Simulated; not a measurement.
Computed results, one entry a study.

```
! title: InH (model cell, started as rocksalt type): from the cell to its phonons
! method: DFT PBE, scalar-relativistic, plane waves, PAW
! program: unnamed code
! settings of one run: cutoff 420 eV, 16×16×16 k-mesh, 4×4×4 q-mesh, Methfessel-Paxton occupations, smearing width 0.2 eV
! cost: 5 runs, 3.4 min in all on 4 threads of Arm Neoverse V2, shared host (the runs of this entry)
! notes: The structure was built from a prototype and need not be the compound’s stable phase. The program’s warnings: vibrations at or below zero. With no gap, or one that is small against the smearing, the frequencies hang on the k mesh and the smearing, most of all near Kohn anomalies. The starting cell was built on a prototype and not taken from a measurement, so the phase need not exist. These are harmonic frequencies at zero temperature: anharmonic shifts, linewidths and thermal expansion are left out.
! space group after relaxation (within 0.01 Å): Fm-3m
! volume per atom: 15.9 Å³
! electronic character: no gap on this mesh
! highest optical mode at the zone centre (no LO-TO term): -299 cm⁻¹
! lowest optical zone-centre mode: -299 cm⁻¹
! lowest mode on the q mesh (acoustic modes at Γ apart): -929 cm⁻¹
! highest frequency on the path or at a solved wavevector: 106 cm⁻¹
! imaginary modes on the 4×4×4 q mesh: yes
CELL_PARAMETERS angstrom
0.00000 2.51356 2.51356
2.51356 0.00000 2.51356
2.51356 2.51356 0.00000
ATOMIC_POSITIONS crystal
In 0.00000 0.00000 0.00000
H 0.50000 0.50000 0.50000
```

[Logs are printed without paths, hosts, clocks, repeated set-up lines and the standing remarks that a program may print on its own settings, such as how far it seeks lower states.]

[Hosts, paths, dates, database ids (printed as entryN), source tags and the programs' standing remarks are cut or masked in the printed files.]
